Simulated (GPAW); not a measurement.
# A Na chain with one bond drawn out by 0.6 Å: converging a transmission, part 2 of 3

How do the numerical settings move the conductance of a Na chain with one bond drawn out by 0.6 Å?

GPAW 26.7.0; GPAW LCAO, PAW setups; Landauer transmission from Green's functions with principal layers (ASE), zero bias.

So far, transmission at the Fermi level (one spin): step 2 (the reference run) 0.958; step 5 (k-points along the lead 8) 0.958; step 6 (k-points along the lead 30) 0.958; step 8 (smearing 0.01 eV) 0.985; step 9 (smearing 0.03 eV) 0.971.

## Step 10: Varying the smearing: width = 0.2

run.py reads:

```python
import json
import numpy as np
from ase import Atoms
from ase.transport.calculators import TransportCalculator
from gpaw import GPAW, FermiDirac
from gpaw.lcao.tools import get_lcao_hamiltonian
from scipy.linalg import eigh

# The junction with lead layers at both ends, along the third cell vector
device = Atoms(
    ['Na', 'Na', 'Na', 'Na', 'Na', 'Na', 'Na', 'Na', 'Na', 'Na', 'Na', 'Na'],
    positions=[
        [4.50000, 4.50000, 1.65000],
        [4.50000, 4.50000, 4.95000],
        [4.50000, 4.50000, 8.25000],
        [4.50000, 4.50000, 11.55000],
        [4.50000, 4.50000, 14.85000],
        [4.50000, 4.50000, 18.15000],
        [4.50000, 4.50000, 22.05000],
        [4.50000, 4.50000, 25.35000],
        [4.50000, 4.50000, 28.65000],
        [4.50000, 4.50000, 31.95000],
        [4.50000, 4.50000, 35.25000],
        [4.50000, 4.50000, 38.55000]],
    cell=[[9.0, 0.0, 0.0], [0.0, 9.0, 0.0], [0.0, 0.0, 40.2]],
    pbc=True)

# One principal layer of the lead: the first 4 atoms of the device
lead = Atoms(
    ['Na', 'Na', 'Na', 'Na'],
    positions=[
        [4.50000, 4.50000, 1.65000],
        [4.50000, 4.50000, 4.95000],
        [4.50000, 4.50000, 8.25000],
        [4.50000, 4.50000, 11.55000]],
    cell=[[9.0, 0.0, 0.0], [0.0, 9.0, 0.0], [0.0, 0.0, 13.2]],
    pbc=True)

settings = dict(mode='lcao', basis='dzp', xc='LDA', h=0.2,
                occupations=FermiDirac(0.2), maxiter=250,
                mixer=dict(beta=0.1, nmaxold=8, weight=100.0),
                convergence=dict(density=0.0001))
energies = np.arange(-2, 2 + 1e-9, 0.05)
eta = 0.0001
n1, n2 = 1, 1
# k and -k transmit alike, so half of the mesh across the current serves
mesh = [(i, j) for i in range(n1) for j in range(n2) if (i, j) <= (-i % n1, -j % n2)]
weights = np.array([1 if (i, j) == (-i % n1, -j % n2) else 2 for i, j in mesh]) / (n1 * n2)

# [... helper functions left out ...]
fermi_lead = ground_state(lead, (1, 1, 9), 'lead.txt')
fermi_device = ground_state(device, (1, 1, 2), 'device.txt')
# [... loop over the mesh left out, but for ...]
        # Shift the lead onto the potential of the device's first layer
        shift = ((H[:, 0, 0] - H0[:, 0, 0]) / S0[0, 0]).real.mean()
# [...]
kT = 8.617333e-5 * 200
bias = [0.1, 0.2, 0.5, 1.0, 1.5, 2.0]
# [... integrals and printing left out ...]
```

On the command line:

```sh
> OMP_NUM_THREADS=1 OPENBLAS_NUM_THREADS=1 python run.py
```

Output:

```text
basis functions: device 204, principal layer 68
Fermi level: lead -2.5899 eV, device -2.5887 eV; lead shifted by 0.0001 eV
largest coupling past the next layer 2.46e-11 eV, largest misfit of the first layer 0.004 eV
  E-E_F (eV)   T (one spin)  [channel counts left out]
    -2.000    6.5403e-10
    -1.950    6.5108e-10
    -1.900    6.4796e-10
[...]
1.950    2.7261e+00
     2.000    2.7546e+00
conductance at 200 K: 0.94977 G0 a cell; thermopower -0.2062 uV/K
current from the zero-bias T(E) at 0.1 V: 7.3584 uA
current from the zero-bias T(E) at 0.2 V: 14.714 uA
current from the zero-bias T(E) at 0.5 V: 36.739 uA
current from the zero-bias T(E) at 1.0 V: 73.054 uA
current from the zero-bias T(E) at 1.5 V: 107.57 uA
current from the zero-bias T(E) at 2.0 V: 129.67 uA
```

Wall time 58 s (1 thread of Arm Neoverse V2, shared host); peak memory 1.4 GiB.

One spin. Transmission, zone mean against energy, zero at the Fermi level:

energy (eV), transmission, zone mean and a bar:
```
    -2.00       0.00 
    -1.90       0.00 
    -1.80       0.00 
    -1.70       0.00 
    -1.55       0.00 
    -1.45       0.00 
    -1.35       0.00 
    -1.25       0.00 
    -1.15       0.00 
    -1.05       0.00 
    -0.90       0.00 
    -0.80       0.52 ######
    -0.70       0.76 ########
    -0.60       0.84 #########
    -0.50       0.88 ##########
    -0.40       0.91 ##########
    -0.25       0.93 ##########
    -0.15       0.94 ##########
    -0.05       0.95 ##########
     0.00       0.95 ##########
     0.05       0.95 ##########
     0.15       0.95 ##########
     0.25       0.96 ##########
     0.40       0.96 ##########
     0.50       0.97 ###########
     0.60       0.97 ###########
     0.70       0.98 ###########
     0.80       0.98 ###########
     0.90       0.98 ###########
     1.05       0.99 ###########
     1.15       0.99 ###########
     1.25       0.99 ###########
     1.35       1.00 ###########
     1.45       1.00 ###########
     1.55       1.00 ###########
     1.70       1.00 ###########
     1.80       2.06 ######################
     1.90       2.65 #############################
     2.00       2.75 ##############################
```

The conductance, 0.950 G₀, lies 0.8 % below that of the base run.

## Step 11: Smearing: width = 0.4

Changes to run.py since step 10:

```diff
@@ -39,3 +39,3 @@
 settings = dict(mode='lcao', basis='dzp', xc='LDA', h=0.2,
-                occupations=FermiDirac(0.2), maxiter=250,
+                occupations=FermiDirac(0.4), maxiter=250,
                 mixer=dict(beta=0.1, nmaxold=8, weight=100.0),
```

Output:

```text
basis functions: device 204, principal layer 68
Fermi level: lead -2.5523 eV, device -2.5419 eV; lead shifted by -0.0053 eV
largest coupling past the next layer 2.46e-11 eV, largest misfit of the first layer 0.006 eV
  E-E_F (eV)   T (one spin)  [channel counts left out]
    -2.000    6.5321e-10
    -1.950    6.5004e-10
    -1.900    6.4666e-10
[...]
1.950    2.7324e+00
     2.000    2.7092e+00
conductance at 200 K: 0.94091 G0 a cell; thermopower -0.3395 uV/K
current from the zero-bias T(E) at 0.1 V: 7.2899 uA
current from the zero-bias T(E) at 0.2 V: 14.578 uA
current from the zero-bias T(E) at 0.5 V: 36.417 uA
current from the zero-bias T(E) at 1.0 V: 72.563 uA
current from the zero-bias T(E) at 1.5 V: 107.63 uA
current from the zero-bias T(E) at 2.0 V: 133.44 uA
```

Wall time 58 s (1 thread); peak memory 1.4 GiB.

One spin. Table of transmission, zone mean by energy, zero at the Fermi level:

```csv
energy (eV),"transmission, zone mean"
-2.00,6.5e-10
-1.85,6.4e-10
-1.70,6.3e-10
-1.60,6.2e-10
-1.45,5.9e-10
-1.30,5.5e-10
-1.15,4.1e-10
-1.05,1.2e-10
-0.90,0.196
-0.75,0.765
-0.60,0.855
-0.50,0.883
-0.35,0.909
-0.20,0.926
-0.05,0.938
0.00,0.941
0.05,0.944
0.20,0.953
0.35,0.961
0.50,0.968
0.60,0.973
0.75,0.980
0.90,0.985
1.05,0.990
1.15,0.993
1.30,0.996
1.45,0.998
1.60,0.998
1.70,0.995
1.85,2.65
2.00,2.71
```

The conductance, 0.941 G₀, lies 1.7 % below that of the base run.

## Step 12: Convergence in the smearing

The runs and the base run on one axis.

This step: convergence of the conductance (GPAW 26.7.0).

The conductance by smearing:

```csv
smearing (eV),conductance (G₀)
0.010,0.984
0.030,0.971
0.100,0.958
0.200,0.950
0.400,0.941
```

## Step 13: Varying the periods in a principal layer

A principal layer must be long enough that orbitals couple only to the neighbouring layers.

This step: GPAW LCAO, PAW setups; Landauer transmission from Green's functions with principal layers (ASE), zero bias (GPAW 26.7.0).

Changes to run.py since step 11:

```diff
@@ -27,11 +27,9 @@
 
-# One principal layer of the lead: the first 4 atoms of the device
+# One principal layer of the lead: the first 2 atoms of the device
 lead = Atoms(
-    ['Na', 'Na', 'Na', 'Na'],
+    ['Na', 'Na'],
     positions=[
         [4.50000, 4.50000, 1.65000],
-        [4.50000, 4.50000, 4.95000],
-        [4.50000, 4.50000, 8.25000],
-        [4.50000, 4.50000, 11.55000]],
-    cell=[[9.0, 0.0, 0.0], [0.0, 9.0, 0.0], [0.0, 0.0, 13.2]],
+        [4.50000, 4.50000, 4.95000]],
+    cell=[[9.0, 0.0, 0.0], [0.0, 9.0, 0.0], [0.0, 0.0, 6.6]],
     pbc=True)
@@ -39,3 +37,3 @@
 settings = dict(mode='lcao', basis='dzp', xc='LDA', h=0.2,
-                occupations=FermiDirac(0.4), maxiter=250,
+                occupations=FermiDirac(0.1), maxiter=250,
                 mixer=dict(beta=0.1, nmaxold=8, weight=100.0),
@@ -50,3 +48,3 @@
 # [... helper functions left out ...]
-fermi_lead = ground_state(lead, (1, 1, 9), 'lead.txt')
+fermi_lead = ground_state(lead, (1, 1, 17), 'lead.txt')
 fermi_device = ground_state(device, (1, 1, 2), 'device.txt')
```

Output:

```text
LinAlgError: The leading minor of order 33 of B is not positive definite. The factorization of B could not be completed and no eigenvalues or eigenvectors were computed.
```

Wall time 53 s (1 thread); peak memory 1.4 GiB.

The run ended with an error.

The program's message: “LinAlgError: The leading minor of order 33 of B is not positive definite. The factorization of B could not be completed and no eigenvalues or eigenvectors were computed.”

## Step 14: Periods in a principal layer

Changes to run.py since step 13:

```diff
@@ -27,9 +27,10 @@
 
-# One principal layer of the lead: the first 2 atoms of the device
+# One principal layer of the lead: the first 3 atoms of the device
 lead = Atoms(
-    ['Na', 'Na'],
+    ['Na', 'Na', 'Na'],
     positions=[
         [4.50000, 4.50000, 1.65000],
-        [4.50000, 4.50000, 4.95000]],
-    cell=[[9.0, 0.0, 0.0], [0.0, 9.0, 0.0], [0.0, 0.0, 6.6]],
+        [4.50000, 4.50000, 4.95000],
+        [4.50000, 4.50000, 8.25000]],
+    cell=[[9.0, 0.0, 0.0], [0.0, 9.0, 0.0], [0.0, 0.0, 9.9]],
     pbc=True)
@@ -48,3 +49,3 @@
 # [... helper functions left out ...]
-fermi_lead = ground_state(lead, (1, 1, 17), 'lead.txt')
+fermi_lead = ground_state(lead, (1, 1, 12), 'lead.txt')
 fermi_device = ground_state(device, (1, 1, 2), 'device.txt')
```

Output:

```text
basis functions: device 204, principal layer 51
Fermi level: lead -2.6222 eV, device -2.6223 eV; lead shifted by 0.0011 eV
largest coupling past the next layer 2.20e-03 eV, largest misfit of the first layer 0.004 eV
  E-E_F (eV)   T (one spin)  [channel counts left out]
    -2.000    7.9842e-10
    -1.950    7.9584e-10
    -1.900    7.9306e-10
    -1.850    7.9006e-10
    -1.800    7.8681e-10
    -1.750    7.8327e-10
    -1.700    7.7938e-10
    -1.650    7.7508e-10
    -1.600    7.7028e-10
    -1.550    7.6486e-10
    -1.500    7.5866e-10
    -1.450    7.5145e-10
    -1.400    7.4289e-10
    -1.350    7.3248e-10
    -1.300    7.1946e-10
    -1.250    7.0256e-10
[...]
1.650    9.9845e-01
     1.700    9.9794e-01
     1.750    9.9688e-01
     1.800    9.9502e-01
     1.850    2.2060e+00
     1.900    2.5191e+00
     1.950    2.6640e+00
     2.000    2.7314e+00
conductance at 200 K: 0.95736 G0 a cell; thermopower -0.1427 uV/K
current from the zero-bias T(E) at 0.1 V: 7.4165 uA
current from the zero-bias T(E) at 0.2 V: 14.826 uA
current from the zero-bias T(E) at 0.5 V: 36.948 uA
current from the zero-bias T(E) at 1.0 V: 73.078 uA
current from the zero-bias T(E) at 1.5 V: 106.55 uA
current from the zero-bias T(E) at 2.0 V: 127.4 uA
```

Elapsed: 56 s, on 1 thread; peak memory 1.4 GiB.

This step gave:

```
conductance                                    : 0.9574 G₀
largest coupling past the next principal layer : 0.002203 eV
largest misfit of the first principal layer    : 0.004410 eV
shift that aligns the lead                     : 0.001087 eV
basis functions of a principal layer           : 51
transmission at the Fermi level (one spin)     : 0.9576
```

One spin. Transmission, zone mean against energy, zero at the Fermi level:

```csv
energy (eV),"transmission, zone mean"
-2.00,8.0e-10
-1.90,7.9e-10
-1.80,7.9e-10
-1.70,7.8e-10
-1.55,7.6e-10
-1.45,7.5e-10
-1.35,7.3e-10
-1.25,7.0e-10
-1.15,6.5e-10
-1.05,5.1e-10
-0.90,2.1e-9
-0.80,0.263
-0.70,0.697
-0.60,0.814
-0.50,0.858
-0.40,0.901
-0.25,0.935
-0.15,0.948
-0.05,0.956
0.00,0.958
0.05,0.959
0.15,0.959
0.25,0.959
0.40,0.961
0.50,0.965
0.60,0.969
0.70,0.975
0.80,0.979
0.90,0.983
1.05,0.988
1.15,0.991
1.25,0.993
1.35,0.995
1.45,0.997
1.55,0.998
1.70,0.998
1.80,0.995
1.90,2.52
2.00,2.73
```

Not self-consistent under bias; the bias window is split evenly. Table of current through one cell, from the zero-bias transmission by bias:

```csv
bias (V),"current through one cell, from the zero-bias transmission (μA)"
0.100,7.42
0.200,14.8
0.500,36.9
1.000,73.1
1.500,107
2.000,127
```

The conductance equals that of the base run to 0.2 %. Couplings past the next layer reach 0.0022 eV, small for the conductance, though enough to leave ripples in T(E); the matrix elements of the cell's first layer differ from the bulk lead's by up to 0.0044 eV. That layer keeps its own values in the calculation, and only beyond it is the lead taken as perfect.

## Step 15: Varying the periods in a principal layer

Changes to run.py since step 14:

```diff
@@ -27,5 +27,5 @@
 
-# One principal layer of the lead: the first 3 atoms of the device
+# One principal layer of the lead: the first 5 atoms of the device
 lead = Atoms(
-    ['Na', 'Na', 'Na'],
+    ['Na', 'Na', 'Na', 'Na', 'Na'],
     positions=[
@@ -33,4 +33,6 @@
         [4.50000, 4.50000, 4.95000],
-        [4.50000, 4.50000, 8.25000]],
-    cell=[[9.0, 0.0, 0.0], [0.0, 9.0, 0.0], [0.0, 0.0, 9.9]],
+        [4.50000, 4.50000, 8.25000],
+        [4.50000, 4.50000, 11.55000],
+        [4.50000, 4.50000, 14.85000]],
+    cell=[[9.0, 0.0, 0.0], [0.0, 9.0, 0.0], [0.0, 0.0, 16.5]],
     pbc=True)
@@ -49,3 +51,3 @@
 # [... helper functions left out ...]
-fermi_lead = ground_state(lead, (1, 1, 12), 'lead.txt')
+fermi_lead = ground_state(lead, (1, 1, 7), 'lead.txt')
 fermi_device = ground_state(device, (1, 1, 2), 'device.txt')
```

Output:

```text
basis functions: device 204, principal layer 85
Fermi level: lead -2.6220 eV, device -2.6223 eV; lead shifted by 0.0012 eV
largest coupling past the next layer 2.39e-15 eV, largest misfit of the first layer 0.044 eV
  E-E_F (eV)   T (one spin)  [channel counts left out]
    -2.000    6.6252e-10
    -1.950    6.5971e-10
    -1.900    6.5672e-10
[...]
1.950    2.6654e+00
     2.000    2.7313e+00
conductance at 200 K: 0.95754 G0 a cell; thermopower -0.1353 uV/K
current from the zero-bias T(E) at 0.1 V: 7.4179 uA
current from the zero-bias T(E) at 0.2 V: 14.829 uA
current from the zero-bias T(E) at 0.5 V: 36.955 uA
current from the zero-bias T(E) at 1.0 V: 73.117 uA
current from the zero-bias T(E) at 1.5 V: 106.66 uA
current from the zero-bias T(E) at 2.0 V: 127.44 uA
```

The job ended after 62 s (1 thread; peak memory 1.5 GiB).

One spin. The transmission, zone mean by energy, zero at the Fermi level:

```csv
energy (eV),"transmission, zone mean"
-2.000,6.6e-10
-1.800,6.5e-10
-1.600,6.3e-10
-1.400,6.1e-10
-1.200,5.5e-10
-1.000,2.8e-10
-0.800,0.239
-0.600,0.818
-0.400,0.902
-0.200,0.943
0.000,0.958
0.200,0.959
0.400,0.961
0.600,0.969
0.800,0.979
1.000,0.986
1.200,0.992
1.400,0.996
1.600,0.999
1.800,0.995
2.000,2.73
```

The conductance equals that of the base run to 0.2 %. Couplings past the next layer reach 2.4e-15 eV, small enough to drop; the matrix elements of the cell's first layer differ from the bulk lead's by up to 0.044 eV. That layer keeps its own values in the calculation, and only beyond it is the lead taken as perfect.

## Step 16: Convergence in the periods in a principal layer

The runs and the base run on one axis.

This step: convergence of the conductance (GPAW 26.7.0).

The conductance stays at 0.957 G₀ for periods in a principal layer from 3 to 5.

## Step 17: Varying the energy step: de = 0.2

The thermal integrals interpolate T(E), so the step must resolve what lies within a few kT of the Fermi level.

This step: GPAW LCAO, PAW setups; Landauer transmission from Green's functions with principal layers (ASE), zero bias (GPAW 26.7.0).

Changes to run.py since step 15:

```diff
@@ -27,5 +27,5 @@
 
-# One principal layer of the lead: the first 5 atoms of the device
+# One principal layer of the lead: the first 4 atoms of the device
 lead = Atoms(
-    ['Na', 'Na', 'Na', 'Na', 'Na'],
+    ['Na', 'Na', 'Na', 'Na'],
     positions=[
@@ -34,5 +34,4 @@
         [4.50000, 4.50000, 8.25000],
-        [4.50000, 4.50000, 11.55000],
-        [4.50000, 4.50000, 14.85000]],
-    cell=[[9.0, 0.0, 0.0], [0.0, 9.0, 0.0], [0.0, 0.0, 16.5]],
+        [4.50000, 4.50000, 11.55000]],
+    cell=[[9.0, 0.0, 0.0], [0.0, 9.0, 0.0], [0.0, 0.0, 13.2]],
     pbc=True)
@@ -43,3 +42,3 @@
                 convergence=dict(density=0.0001))
-energies = np.arange(-2, 2 + 1e-9, 0.05)
+energies = np.arange(-2, 2 + 1e-9, 0.2)
 eta = 0.0001
@@ -51,3 +50,3 @@
 # [... helper functions left out ...]
-fermi_lead = ground_state(lead, (1, 1, 7), 'lead.txt')
+fermi_lead = ground_state(lead, (1, 1, 9), 'lead.txt')
 fermi_device = ground_state(device, (1, 1, 2), 'device.txt')
```

Output:

```text
basis functions: device 204, principal layer 68
Fermi level: lead -2.6222 eV, device -2.6223 eV; lead shifted by 0.0011 eV
largest coupling past the next layer 2.46e-11 eV, largest misfit of the first layer 0.008 eV
  E-E_F (eV)   T (one spin)  [channel counts left out]
    -2.000    6.6259e-10
    -1.800    6.5020e-10
    -1.600    6.3347e-10
    -1.400    6.0707e-10
    -1.200    5.4906e-10
    -1.000    2.8309e-10
    -0.800    2.3926e-01
    -0.600    8.1789e-01
    -0.400    9.0191e-01
    -0.200    9.4303e-01
    -0.000    9.5778e-01
     0.200    9.5866e-01
     0.400    9.6098e-01
     0.600    9.6918e-01
     0.800    9.7863e-01
     1.000    9.8610e-01
     1.200    9.9183e-01
     1.400    9.9630e-01
     1.600    9.9854e-01
     1.800    9.9495e-01
     2.000    2.7313e+00
conductance at 200 K: 0.95695 G0 a cell; thermopower -0.2007 uV/K
current from the zero-bias T(E) at 0.1 V: 7.4117 uA
current from the zero-bias T(E) at 0.2 V: 14.812 uA
current from the zero-bias T(E) at 0.5 V: 36.916 uA
current from the zero-bias T(E) at 1.0 V: 73.008 uA
current from the zero-bias T(E) at 1.5 V: 104.44 uA
current from the zero-bias T(E) at 2.0 V: 124.8 uA
```

Wall time 55 s (1 thread); peak memory 1.4 GiB.

This step gave:

- conductance: 0.9569 G₀
- largest coupling past the next principal layer: 2.46e-11 eV
- largest misfit of the first principal layer: 0.007574 eV
- shift that aligns the lead: 0.001087 eV
- basis functions of a principal layer: 68

One spin. The transmission, zone mean by energy, zero at the Fermi level:

```csv
energy (eV),"transmission, zone mean"
-2.00,6.6e-10
-1.80,6.5e-10
-1.60,6.3e-10
-1.40,6.1e-10
-1.20,5.5e-10
-1.00,2.8e-10
-0.80,0.239
-0.60,0.818
-0.40,0.902
-0.20,0.943
0.00,0.958
0.20,0.959
0.40,0.961
0.60,0.969
0.80,0.979
1.00,0.986
1.20,0.992
1.40,0.996
1.60,0.999
1.80,0.995
2.00,2.73
```

Not self-consistent under bias; the bias window is split evenly. Current through one cell, from the zero-bias transmission against bias:

```csv
bias (V),"current through one cell, from the zero-bias transmission (μA)"
0.100,7.41
0.200,14.8
0.500,36.9
1.000,73.0
1.500,104
2.000,125
```

The conductance equals that of the base run to 0.2 %.

## Step 18: Energy step: de = 0.1

Changes to run.py since step 17:

```diff
@@ -42,3 +42,3 @@
                 convergence=dict(density=0.0001))
-energies = np.arange(-2, 2 + 1e-9, 0.2)
+energies = np.arange(-2, 2 + 1e-9, 0.1)
 eta = 0.0001
```

Output:

```text
basis functions: device 204, principal layer 68
Fermi level: lead -2.6222 eV, device -2.6223 eV; lead shifted by 0.0011 eV
largest coupling past the next layer 2.46e-11 eV, largest misfit of the first layer 0.008 eV
  E-E_F (eV)   T (one spin)  [channel counts left out]
    -2.000    6.6259e-10
    -1.900    6.5678e-10
    -1.800    6.5020e-10
    -1.700    6.4258e-10
    -1.600    6.3347e-10
    -1.500    6.2212e-10
    -1.400    6.0707e-10
    -1.300    5.8523e-10
    -1.200    5.4906e-10
    -1.100    4.7614e-10
    -1.000    2.8309e-10
    -0.900    2.5207e-09
    -0.800    2.3926e-01
    -0.700    7.0015e-01
    -0.600    8.1789e-01
    -0.500    8.6976e-01
[...]
1.300    9.9425e-01
     1.400    9.9630e-01
     1.500    9.9783e-01
     1.600    9.9854e-01
     1.700    9.9793e-01
     1.800    9.9495e-01
     1.900    2.5189e+00
     2.000    2.7313e+00
conductance at 200 K: 0.95736 G0 a cell; thermopower -0.1458 uV/K
current from the zero-bias T(E) at 0.1 V: 7.4162 uA
current from the zero-bias T(E) at 0.2 V: 14.826 uA
current from the zero-bias T(E) at 0.5 V: 36.947 uA
current from the zero-bias T(E) at 1.0 V: 73.098 uA
current from the zero-bias T(E) at 1.5 V: 106.24 uA
current from the zero-bias T(E) at 2.0 V: 126.76 uA
```

It took 57 s on 1 thread; peak memory 1.4 GiB.

This step gave:

```yaml
conductance: 0.9574 G₀
```

One spin. The transmission, zone mean by energy, zero at the Fermi level:

energy (eV), transmission, zone mean and a bar:
```
    -2.00       0.00 
    -1.80       0.00 
    -1.60       0.00 
    -1.40       0.00 
    -1.20       0.00 
    -1.00       0.00 
    -0.90       0.00 
    -0.70       0.70 ########
    -0.50       0.87 ##########
    -0.30       0.93 ##########
    -0.10       0.95 ##########
     0.00       0.96 ###########
     0.10       0.96 ###########
     0.30       0.96 ###########
     0.50       0.96 ###########
     0.70       0.97 ###########
     0.90       0.98 ###########
     1.00       0.99 ###########
     1.20       0.99 ###########
     1.40       1.00 ###########
     1.60       1.00 ###########
     1.80       0.99 ###########
     2.00       2.73 ##############################
```

Not self-consistent under bias; the bias window is split evenly. Current through one cell, from the zero-bias transmission against bias:

```csv
bias (V),"current through one cell, from the zero-bias transmission (μA)"
0.100,7.42
0.200,14.8
0.500,36.9
1.000,73.1
1.500,106
2.000,127
```

The conductance equals that of the base run to 0.2 %.

(Continued in part 3 of 3.)

[Logs are printed without paths, hosts, clocks, repeated set-up lines and the standing remarks that a program may print on its own settings, such as how far it seeks lower states.]

[Hosts, paths, dates, database ids (printed as entryN), source tags and the programs' standing remarks are cut or masked in the printed files.]
